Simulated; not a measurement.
## 2H-TaSeTe 3 layers, 2H (AA'): dipole of the cell against applied field, fitted and tested on a withheld row

System: 2H-TaSeTe 3 layers, 2H (AA'), 3 Te, 3 Ta and 3 Se in the cell. Cell as run: a = 3.578, b = 3.578, c = 35.204 Å, angles 90.0, 90.0, 120.0°, 9 atoms. From the study “3-layer 2H-TaSeTe (2H stacking) in a perpendicular field”.

Method: plane-wave DFT, r2SCAN-D4, built-in PAW; response to a field along the normal, atoms held. The program's warnings: stability check not made and xc potential rough in thin density. There is no gap over 0.03 eV, with or without the field. For an open d or f shell that can be the fault of a semilocal functional without a Hubbard term. Spin-orbit coupling is left out, which matters for the bands of elements this heavy.

Computed values, one withheld:

| applied field (V/Å) | dipole of the cell (e·Å) |
| --- | --- |
| -0.25 | ? |
| -0.03 | -0.0548 |
| 0 | -0.0189 |
| 0.03 | 0.0169 |
| 0.15 | 0.1604 |
| 0.25 | 0.2800 |

Q: What dipole of the cell should the row at applied field = -0.25 V/Å hold? Fit a suitable law to the other rows.

**Law.** In a weak field the induced dipole is proportional to the field, so the points should lie on a straight line whose intercept is the permanent dipole. In symbols, p = c0 + c1 F, with dipole of the cell in e·Å.

**Fit.** Least squares on 5 rows: the means are 0.08 for F and 0.07672 for the value; the sums about the means are Sxx = 0.0548 and Sxy = 0.065523. So c1 = Sxy/Sxx = 1.19568 and c0 = 0.07672 − c1 × 0.08 = -0.018934.

| applied field (V/Å) | computed | fit | computed − fit |
| --- | --- | --- | --- |
| -0.03 | -0.0548 | -0.05480 | 0.00000 |
| 0 | -0.0189 | -0.01893 | 0.00003 |
| 0.03 | 0.0169 | 0.01694 | -0.00004 |
| 0.15 | 0.1604 | 0.16042 | -0.00002 |
| 0.25 | 0.2800 | 0.27999 | 0.00001 |

The slope, 1.2 e Å²/V, is the response of the cell; times 14.40 eV Å it is a polarisability volume α of 17.2 Å³. Over the cell's area of 11.09 Å², 4πα/A = 19.5 Å, which in a slab model is d (1 − 1/ε).

**Prediction.** At applied field = -0.25 V/Å the law predicts -0.31785 e·Å. The computed value is -0.3177 e·Å, 0.00015 above the prediction (under 0.1 % of it). The row lies beyond the fitted rows, so this is an extrapolation. The miss is 6.3 times the rms residual of the fit, 0.00002.

Wall times in the study that this comes from, which may hold more runs than are used here (r2SCAN-D4, spin-polarised, TaTeSe, 9 atoms, k-mesh 12×12×1, cutoff 500 eV), all on 4 threads of Arm Neoverse V2, shared host:

| run | runs | wall time |
| --- | --- | --- |
| SCF, bands and DOS | 2 | 3.5 to 4 min each |
| SCF and bands | 4 | 3.2 to 3.4 min each |

[Hosts, paths, dates, database ids (printed as entryN), source tags and the programs' standing remarks are cut or masked in the printed files.]

[Maps of the electrostatic potential energy from the program leave out the sawtooth potential of an applied field or a dipole correction, so their vacuum need not be flat; planar profiles and work functions include it.]
